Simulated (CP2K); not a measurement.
Consider 1,3-dithiolane at its PBE geometry (Å).

```xyz
11

C    -0.6665    0.9984   -0.1947
C    -1.1352   -0.4148    0.1252
S     0.2102   -1.2362    1.0347
C     1.5814   -0.5116    0.0612
S     0.9649    0.8556   -0.9893
H    -0.6056    1.6103    0.7147
H    -1.3259    1.4966   -0.9201
H    -2.0108   -0.4175    0.7906
H    -1.3803   -0.9670   -0.7916
H     2.3364   -0.1539    0.7722
H     2.0315   -1.2598   -0.6030
```

Method: CP2K XAS_TDP, all-electron GAPW, PBEh(45%), aug-cc-pVDZ, TDA, GW2X-corrected core level, no relativity.

Where do the C K-edge lines lie, and how strong are they?

Leading lines: C1 289.37 eV and C4 289.56 eV. The leading line of an atom is its first one with 35 % of the strongest within 2.5 eV of its lowest line over the strength cut. Core ionisation energies at this level: C1 292.63 and C4 292.69 eV.

The first six lines of each atom with a strength over 0.0015:

| atom | energy (eV) | states | strength, one atom | above the computed threshold |
| --- | --- | --- | --- | --- |
| C1 (bonded to C, S and 2 H), 2 alike | 289.37 | 1 | 0.0386 |  |
|  | 290.44 | 1 | 0.0152 |  |
|  | 290.96 | 1 | 0.0215 |  |
|  | 291.30 | 1 | 0.0049 |  |
|  | 291.42 | 1 | 0.0016 |  |
|  | 292.32 | 1 | 0.0098 |  |
| C4 (bonded to 2 S and 2 H) | 289.47 | 1 | 0.0204 |  |
|  | 289.56 | 1 | 0.0592 |  |
|  | 290.62 | 1 | 0.0080 |  |
|  | 291.12 | 1 | 0.0214 |  |
|  | 291.55 | 1 | 0.0095 |  |
|  | 291.76 | 1 | 0.0033 |  |

Lines are vertical, at one geometry, with no vibrational structure. GW2X ionisation energies and lines can be off by 1 to 2 eV either way, and a good line position may hide errors that cancel. These values hold no scalar relativity, about 0.1 eV for C 1s. Rydberg lines, and the discretised continuum above threshold, depend on the basis and the box.

The run (CP2K, core-level spectrum, PBEh(45%), all-electron, C3H6S2, 11 atoms, basis aug-cc-pVDZ) took 38 s on 2 threads of Arm Neoverse V1, shared host.

[Banner, clock and machine lines of the logs are left out without a mark of their own.]

[Logs are printed without paths, hosts, clocks, repeated set-up lines and the standing remarks that a program may print on its own settings, such as how far it seeks lower states.]

[Hosts, paths, dates, database ids (printed as entryN), source tags and the programs' standing remarks are cut or masked in the printed files.]
